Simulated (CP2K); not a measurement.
# Inner-shell spectrum of thioacetamide

Wanted: line positions and strengths at the C K and S L₂,₃ edges of thioacetamide.

Method: linear-response TDDFT with core-valence separation, all-electron GAPW, in CP2K 2026.2.

## (1) The starting structure

Bond lengths: C1–C2 1.503 Å, C2–N3 1.361 Å, C2–S4 1.664 Å, C1–H5 1.095 Å, C1–H6 1.094 Å, C1–H7 1.095 Å, N3–H8 1.014 Å, N3–H9 1.012 Å. Angles: C1–C2–N3 116.7°, C1–C2–S4 122.6°, N3–C2–S4 120.6°, C2–C1–H5 110.0°, C2–C1–H6 111.2°, C2–C1–H7 110.0°, H5–C1–H6 108.4°, H5–C1–H7 108.9°, H6–C1–H7 108.4°, C2–N3–H8 119.1°, C2–N3–H9 123.2°, H8–N3–H9 117.7°.

## (2) Relaxing the start structure

The start structure is a rough guess, built from the bonding pattern.

run.inp

```
&GLOBAL
  PROJECT mol
  RUN_TYPE GEO_OPT
  PRINT_LEVEL LOW
  PREFERRED_DIAG_LIBRARY SCALAPACK
&END GLOBAL
&MOTION
  &GEO_OPT
    OPTIMIZER BFGS
    MAX_ITER 60
    MAX_FORCE 6.0E-4
    MAX_DR 6.0E-3
    RMS_DR 3.0E-3
  &END GEO_OPT
&END MOTION
&FORCE_EVAL
  &DFT
    BASIS_SET_FILE_NAME BASIS_MOLOPT_UZH
    POTENTIAL_FILE_NAME POTENTIAL_UZH
    CHARGE 0
    &MGRID
      CUTOFF 320
      REL_CUTOFF 40
    &END MGRID
    &SCF
      EPS_SCF 1.0E-6
      MAX_SCF 60
    &END SCF
    &XC
      &XC_FUNCTIONAL PBE
      &END XC_FUNCTIONAL
    &END XC
  &END DFT
  &SUBSYS
    &CELL
      ABC 11 11 11
      PERIODIC XYZ
    &END CELL
    &TOPOLOGY
      &CENTER_COORDINATES
      &END CENTER_COORDINATES
    &END TOPOLOGY
    &COORD
      C    -1.052100    0.299100   -0.258100
      C     0.152600   -0.164700    0.511000
      N     1.323700   -0.247800   -0.177100
      S     0.088100   -0.563900    2.125200
      H    -1.453500    1.212800    0.191800
      H    -0.798900    0.510300   -1.301400
      H    -1.827000   -0.473900   -0.240300
      H     2.158900   -0.556900    0.307400
      H     1.408200   -0.015100   -1.158500
    &END COORD
    &KIND C
      BASIS_SET TZV2P-MOLOPT-PBE-GTH-q4
      POTENTIAL GTH-PBE-q4
    &END KIND
    &KIND N
      BASIS_SET TZV2P-MOLOPT-PBE-GTH-q5
      POTENTIAL GTH-PBE-q5
    &END KIND
    &KIND S
      BASIS_SET TZV2P-MOLOPT-PBE-GTH-q6
      POTENTIAL GTH-PBE-q6
    &END KIND
    &KIND H
      BASIS_SET TZV2P-MOLOPT-PBE-GTH-q1
      POTENTIAL GTH-PBE-q1
    &END KIND
  &END SUBSYS
&END FORCE_EVAL
```

Launch:

```console
> OMP_NUM_THREADS=2 cp2k.psmp -i run.inp -o run.out
```

Numbers of over 12 decimals in the logs are rounded to 6 here.

What it wrote:

```text
 [... set-up and first SCF ...]
    16 DIIS/Diag.  0.85E-06    0.6     0.00000063       -34.5077027003 -9.81E-13
  *** SCF run converged in    16 steps ***
  Electronic density on regular grids:        -24.0000000001       -0.0000000001
  Core density on regular grids:               23.9999999981       -0.0000000019
  Total charge density on r-space grids:       -0.0000000020
  Total charge density g-space grids:          -0.0000000020
  Overlap energy of the core charge distribution:               1.14933e-06
[...]
Total charge density on r-space grids:       -0.0000000014
  Total charge density g-space grids:          -0.0000000014
  Overlap energy of the core charge distribution:               1.07569e-06
  Self energy of the core charge distribution:                -82.715396
  Core Hamiltonian energy:                                     23.536307
  Hartree energy:                                              34.705621
  Exchange-correlation energy:                                -10.034922
  Total energy:                                               -34.508388
 ENERGY| Total FORCE_EVAL ( QS ) energy [hartree]            -34.508388
```

Run time: 82 s. Hardware: 2 threads of Arm Neoverse V1, shared host; peak memory 0.72 GiB.

The optimisation converged. Bond lengths (Å): C1–C2 1.511, C2–N3 1.356, C2–S4 1.656, C–H 1.097 to 1.099, N–H 1.015.

## (3) C K edge, PBEh(45%), aug-cc-pVDZ

One atom of each bonding pattern is excited: C1 (bonded to C and 3 H) and C2 (bonded to C, N and S).

run.inp

```
&GLOBAL
  PROJECT mol
  RUN_TYPE ENERGY
  PRINT_LEVEL LOW
  PREFERRED_DIAG_LIBRARY SCALAPACK
&END GLOBAL
&FORCE_EVAL
  &DFT
    BASIS_SET_FILE_NAME EMSL_BASIS_SETS
    POTENTIAL_FILE_NAME POTENTIAL
    AUTO_BASIS RI_XAS MEDIUM
    CHARGE 0
    &MGRID
      CUTOFF 300
      REL_CUTOFF 50
      NGRIDS 5
    &END MGRID
    &QS
      METHOD GAPW
    &END QS
    &POISSON
      PERIODIC NONE
      PSOLVER WAVELET
    &END POISSON
    &SCF
      SCF_GUESS ATOMIC
      EPS_SCF 1.0E-07
      MAX_SCF 60
    &END SCF
    &XC
      &XC_FUNCTIONAL
        &HYB_GGA_XC_PBEH
          _BETA 0.45
        &END HYB_GGA_XC_PBEH
      &END XC_FUNCTIONAL
      &HF
        FRACTION 0.45
        &MEMORY
          MAX_MEMORY 3600
        &END MEMORY
      &END HF
    &END XC
    &XAS_TDP
      &DONOR_STATES
        DEFINE_EXCITED BY_INDEX
        ATOM_LIST 1 2
        STATE_TYPES 1s 1s
        N_SEARCH 8
        LOCALIZE
      &END DONOR_STATES
      TAMM_DANCOFF T
      N_EXCITED 30
      GRID C 150 200
      &KERNEL
        RI_REGION 3
        &XC_FUNCTIONAL
          &HYB_GGA_XC_PBEH
            _BETA 0.45
          &END HYB_GGA_XC_PBEH
        &END XC_FUNCTIONAL
        &EXACT_EXCHANGE
          FRACTION 0.45
        &END EXACT_EXCHANGE
      &END KERNEL
    &END XAS_TDP
    &LOCALIZE
    &END LOCALIZE
  &END DFT
  &SUBSYS
    &CELL
      ABC 12 12 12
      PERIODIC NONE
    &END CELL
    &TOPOLOGY
      &CENTER_COORDINATES
      &END CENTER_COORDINATES
    &END TOPOLOGY
    &COORD
      C    -1.031357    0.296083   -0.280855
      C     0.156459   -0.171235    0.527165
      N     1.326115   -0.235959   -0.156322
      S     0.050560   -0.573710    2.130475
      H    -1.449501    1.202395    0.174611
      H    -0.779672    0.509009   -1.329555
      H    -1.817281   -0.468812   -0.252717
      H     2.160304   -0.547877    0.330875
      H     1.384373   -0.009894   -1.143676
    &END COORD
    &KIND C
      BASIS_SET aug-cc-pVDZ
      POTENTIAL ALL
    &END KIND
    &KIND N
      BASIS_SET aug-cc-pVDZ
      POTENTIAL ALL
    &END KIND
    &KIND S
      BASIS_SET aug-cc-pVDZ
      POTENTIAL ALL
    &END KIND
    &KIND H
      BASIS_SET aug-cc-pVDZ
      POTENTIAL ALL
    &END KIND
  &END SUBSYS
&END FORCE_EVAL
```

What it wrote:

```text
[banner, memory and clock lines left out]
 [... set-up lines ...]
 [... banner ...]
 TOTAL NUMBERS AND MAXIMUM NUMBERS
  Total number of            - Atomic kinds:                                   4
                             - Atoms:                                          9
                             - Shell sets:                                    57
                             - Shells:                                        63
                             - Primitive Cartesian functions:                110
                             - Cartesian basis functions:                    149
                             - Spherical basis functions:                    141
  Maximum angular momentum of the orbital basis functions:                     2
 SCF PARAMETERS         Density guess:                                    ATOMIC
                        max_scf:                                              60
                        max_scf_history:                                       0
                        max_diis:                                              4
                        eps_scf:                                        1.00E-07
                        eps_scf_history:                                0.00E+00
                        eps_diis:                                       1.00E-01
                        eps_eigval:                                     1.00E-05
                        level_shift [a.u.]:                             0.000000
                        Mixing method:                           DIRECT_P_MIXING
                        No outer SCF
 Extrapolation method: initial_guess
 Number of electrons:                                                         40
 Number of occupied orbitals:                                                 20
 Number of molecular orbitals:                                                20
 Number of orbital functions:                                                141
 Number of independent orbital functions:                                    141
 SCF WAVEFUNCTION OPTIMIZATION
  Step     Update method      Time    Convergence         Total energy    Change
     1 P_Mix/Diag. 0.40E+00    9.7     0.37897149      -532.8466507276 -5.33E+02
     2 P_Mix/Diag. 0.40E+00    1.8     0.25670958      -532.3468702061  5.00E-01
     3 P_Mix/Diag. 0.40E+00    1.7     0.16369772      -532.1305335412  2.16E-01
     4 P_Mix/Diag. 0.40E+00    1.7     0.10344766      -532.0334096932  9.71E-02
     5 P_Mix/Diag. 0.40E+00    1.7     0.06560014      -531.9873494284  4.61E-02
     6 DIIS/Diag.  0.30E-02    1.7     0.04900350      -531.9642497879  2.31E-02
     7 DIIS/Diag.  0.70E-03    1.7     0.00095502      -531.9363637792  2.79E-02
     8 DIIS/Diag.  0.13E-02    1.7     0.00205519      -531.9363594084  4.37E-06
     9 DIIS/Diag.  0.19E-03    1.7     0.00013523      -531.9363656258 -6.22E-06
    10 DIIS/Diag.  0.53E-04    1.8     0.00004199      -531.9363656783 -5.25E-08
    11 DIIS/Diag.  0.16E-04    2.2     0.00001043      -531.9363656847 -6.43E-09
    12 DIIS/Diag.  0.10E-04    2.2     0.00000582      -531.9363656850 -2.92E-10
    13 DIIS/Diag.  0.45E-05    2.2     0.00000206      -531.9363656851 -1.16E-10
    14 DIIS/Diag.  0.11E-05    1.9     0.00000087      -531.9363656851 -1.55E-11
    15 DIIS/Diag.  0.43E-06    1.7     0.00000026      -531.9363656852 -2.96E-12
    16 DIIS/Diag.  0.14E-06    1.7     0.00000006      -531.9363656852 -5.68E-13
  *** SCF run converged in    16 steps ***
  Electronic density on regular grids:        -27.4430051673       12.5569948327
  Core density on regular grids:               40.0000000000       -0.0000000000
  Hard and soft densities (Lebedev):         -144.8075380065     -132.2505430139
  Total Rho_soft + Rho1_hard - Rho1_soft      -40.0000001598
  Total charge density (r-space):              -0.0000001598
  Total Rho_soft + Rho0_soft (g-space):        -0.0000000306
  Overlap energy of the core charge distribution:               3.15429e-06
  Self energy of the core charge distribution:               -285.020932
  Core Hamiltonian energy:                                   -247.982636
  Hartree energy:                                              88.579554
  Exchange-correlation energy:                                 -7.720902
  Hartree-Fock Exchange energy:                               -19.685509
  GAPW| Exc from hard and soft atomic rho1:                   -17.633276
  GAPW| local Eh = 1 center integrals:                        -42.472668
  Total energy:                                              -531.936366
  !===========================================================================!
  !                              XAS TDP                                      !
  !    Starting TDDFPT driven X-rays absorption spectroscopy calculations     !
  !===========================================================================!
  # Create and initialize the XAS_TDP environment
 LOCALIZE| The spread relative to a set of orbitals is computed
 LOCALIZE| Orbitals to be localized: Those with index between          1 and        8
 LOCALIZE| Spread defined by the Berry phase operator
 LOCALIZE| Optimal unitary transformation generated by Jacobi algorithm
  XAS_TDP| Reference calculation: Restricted Closed-Shell Kohn-Sham
  XAS_TDP| Tamm-Dancoff Approximation (TDA): On
  XAS_TDP| Transition Dipole Representation: VELOCITY
  XAS_TDP| EPS_PGF_XAS: 1.0E-05 (= EPS_PGF_ORB)
  XAS_TDP| EPS_FILTER: 1.0E-10
  XAS_TDP| Radial Grid(s) Info: Kind,  na,  nr
                                   C, 150, 200
  XAS_TDP| RI Region's Radius:  3.00 Ang
  XAS_TDP| XC Kernel Functional(s) used for the kernel:
 [... set-up lines ...]
  XAS_TDP| Exact Exchange Kernel: Yes
  EXACT_EXCHANGE| Scale: 0.450
  EXACT_EXCHANGE| Potential : Coulomb
  EXACT_EXCHANGE| EPS_SCREENING: 1.0E-08
  XAS_TDP| Overlap matrix occupation:  1.00
  # Localizing core orbitals for better identification
    Spread Functional     sum_in -w_i ln(|z_in|^2)    sum_in w_i(1-|z_in|^2)
                          sum_in w_i(1-|z_in|^2)/n
    Initial Spread (Berry) :                 1.2830583440        1.2789470532
                                             0.1598683816
    Localization by iterative Jacobi rotation
    Localization  for spin   1 converged in   3578 iterations
    Spread Functional     sum_in -w_i ln(|z_in|^2)    sum_in w_i(1-|z_in|^2)
                          sum_in w_i(1-|z_in|^2)/n
    Total Spread (Berry) :                   1.0744317467        1.0720881171
                                             0.1340110146
  # Diagonalize localized MOs wrt the KS matrix in the subspace of each excited
    atom for better donor state identification.
  # Assign the relevant subset of the    8  lowest energy MOs to excited atoms
                    Associated    Associated        Distance to   MO spread (Ang^2)
  Spin  MO index    atom index     atom kind    MO center (Ang)   -w_i ln(|z_ij|^2)
     1         3             2             C          9.435E-05           2.753E-02
     1         4             1             C          3.728E-06           2.757E-02
  # Integrating the xc kernel on the atomic grids ...
      Excited atom, natoms in RI_REGION:
                 1                    8
                 2                    9
  # Computing the RI 3-center Coulomb integrals ...
  # Computing the RI 3-center Exchange integrals for batch    1(/   1) of 2 atoms of kind: C
  # Start of calculations for donor state of type 1s for atom   1 of kind C
    The following localized MO(s) have been associated with the donor state(s)
    based on the overlap with the components of a minimal STO basis:
                                             Spin   MO index     overlap(sum)
                                                1          4          0.99162
    The next best overlap for spin 1 is 0.00000 for MO with index    1
    Mulliken population analysis retricted to the associated MO(s) yields:
                                                  Spin  MO index     charge
                                                     1         4      0.991
    Calculations done:
    First singlet XAS excitation energy (eV):                282.858334
  # Start of calculations for donor state of type 1s for atom   2 of kind C
    The following localized MO(s) have been associated with the donor state(s)
    based on the overlap with the components of a minimal STO basis:
                                             Spin   MO index     overlap(sum)
                                                1          3          0.99184
    The next best overlap for spin 1 is 0.00000 for MO with index    1
    Mulliken population analysis retricted to the associated MO(s) yields:
                                                  Spin  MO index     charge
                                                     1         3      0.992
    Calculations done:
    First singlet XAS excitation energy (eV):                282.095825
  !===========================================================================!
  !     End of TDDFPT driven X-rays absorption spectroscopy calculations      !
  !===========================================================================!
 ENERGY| Total FORCE_EVAL ( QS ) energy [hartree]           -531.936366
```

Run time: 46 s. Hardware: 2 threads; peak memory 1.4 GiB.

141 basis functions. The leading line of an atom is its first one with 35 % of the strongest within 2.5 eV of its lowest line over the strength cut. The first lines with a strength over 0.0015, states within 0.01 eV together:

```tsv
atom	energy (eV)	states	strength, one atom
C1 (bonded to C and 3 H)	283.95	1	0.0083
	284.74	1	0.0201
	285.26	1	0.0025
	285.31	1	0.0227
	285.68	1	0.0110
	286.34	1	0.0047
	286.61	1	0.0058
C2 (bonded to C, N and S)	282.10	1	0.0726
	286.82	1	0.0018
	287.70	1	0.0105
	287.82	1	0.0049
	288.37	1	0.0082
	288.40	1	0.0108
	288.88	1	0.0028
```

On this uncorrected scale the thresholds (GW2X ionisation energy less its shift, from the run below) lie at C1 286.4 and C2 288.9 eV; lines above them are discretised continuum.

Broadened with Gaussians of full width 0.5 eV, alike atoms added (oscillator strength per eV; rows of zeros left out):

```tsv
E (eV)	sum	C1	C2
281.50	0.003	0.000	0.003
281.75	0.036	0.000	0.036
282.00	0.123	0.000	0.123
282.25	0.105	0.000	0.105
282.50	0.022	0.000	0.022
282.75	0.002	0.000	0.001
283.50	0.002	0.002	0.000
283.75	0.010	0.010	0.000
284.00	0.015	0.015	0.000
284.25	0.008	0.008	0.000
284.50	0.020	0.020	0.000
284.75	0.039	0.039	0.000
285.00	0.035	0.035	0.000
285.25	0.050	0.050	0.000
285.50	0.045	0.045	0.000
285.75	0.025	0.025	0.000
286.00	0.010	0.010	0.000
286.25	0.014	0.014	0.000
286.50	0.029	0.028	0.001
286.75	0.027	0.023	0.003
287.00	0.012	0.010	0.003
287.25	0.024	0.021	0.003
287.50	0.060	0.045	0.016
287.75	0.080	0.051	0.028
288.00	0.051	0.030	0.021
288.25	0.041	0.010	0.031
288.50	0.044	0.012	0.032
288.75	0.024	0.011	0.013
289.00	0.012	0.006	0.005
289.25	0.010	0.007	0.004
289.50	0.016	0.005	0.011
289.75	0.025	0.003	0.023
290.00	0.039	0.002	0.037
290.25	0.048	0.013	0.035
290.50	0.041	0.026	0.015
290.75	0.030	0.017	0.013
291.00	0.018	0.004	0.013
291.25	0.013	0.004	0.009
291.50	0.009	0.004	0.005
291.75	0.012	0.004	0.008
292.00	0.031	0.014	0.017
292.25	0.047	0.016	0.031
```

## (4) GW2X correction, C K edge

Changed: GW2X switched on. The orbitals of the earlier run with this functional and basis are copied in, so most of the SCF is skipped.

Edit run.inp of step 3 so:

```diff
@@ -25,3 +25,3 @@
     &SCF
-      SCF_GUESS ATOMIC
+      SCF_GUESS RESTART
       EPS_SCF 1.0E-07
@@ -64,2 +64,4 @@
       &END KERNEL
+      &GW2X
+      &END GW2X
     &END XAS_TDP
```

What it wrote:

```text
 [... SCF ...]
 Total energy:                                              -531.936366
 [...]
  # Start of calculations for donor state of type 1s for atom   1 of kind C
    The following localized MO(s) have been associated with the donor state(s)
    based on the overlap with the components of a minimal STO basis:
                                             Spin   MO index     overlap(sum)
                                                1          4          0.99162
    The next best overlap for spin 1 is 0.00000 for MO with index    1
    Mulliken population analysis retricted to the associated MO(s) yields:
                                                  Spin  MO index     charge
                                                     1         4      0.991
    - GW2X correction for donor MO with spin  1 and MO index    4:
                             iteration                convergence (eV)
                                     1                       11.348483
                                     2                        1.428802
                                     3                        0.010615
                                     4                        0.000001
      Final GW2X shift for this donor MO (eV):   6.304473
    Calculations done:
    First singlet XAS excitation energy (eV):                289.162808
    Ionization potentials for XPS (GW2X):                    292.707508
  # Start of calculations for donor state of type 1s for atom   2 of kind C
    The following localized MO(s) have been associated with the donor state(s)
    based on the overlap with the components of a minimal STO basis:
                                             Spin   MO index     overlap(sum)
                                                1          3          0.99184
    The next best overlap for spin 1 is 0.00000 for MO with index    1
    Mulliken population analysis retricted to the associated MO(s) yields:
                                                  Spin  MO index     charge
                                                     1         3      0.992
    - GW2X correction for donor MO with spin  1 and MO index    3:
                             iteration                convergence (eV)
                                     1                       11.490814
                                     2                        2.166391
                                     3                        0.030548
                                     4                        0.000005
      Final GW2X shift for this donor MO (eV):   5.407166
    Calculations done:
    First singlet XAS excitation energy (eV):                287.502988
    Ionization potentials for XPS (GW2X):                    294.336246
  !===========================================================================!
  !     End of TDDFPT driven X-rays absorption spectroscopy calculations      !
  !===========================================================================!
 ENERGY| Total FORCE_EVAL ( QS ) energy [hartree]           -530.642254
```

The job ended after 20 s (2 threads; peak memory 1.4 GiB; 33 s of CPU time).

The closing ENERGY line (-530.642 Ha) differs from the SCF total energy (-531.936 Ha); it is printed after the GW2X step and isn't used here.

Against PBEh(45%) in aug-cc-pVDZ, the leading lines move by +6.30 eV (C1, to 290.25) and +5.40 eV (C2, to 287.50).

```tsv
atom	GW2X shift (eV)	core ionisation energy (eV)	leading line (eV)	term value (eV)
C1	6.30	292.71	290.25	2.46
C2	5.41	294.34	287.50	6.84
```

(Part 1 of 3 ends here.)

[Banner, clock and machine lines of the logs are left out without a mark of their own.]

[Logs are printed without paths, hosts, clocks, repeated set-up lines and the standing remarks that a program may print on its own settings, such as how far it seeks lower states.]

[Hosts, paths, dates, database ids (printed as entryN), source tags and the programs' standing remarks are cut or masked in the printed files.]
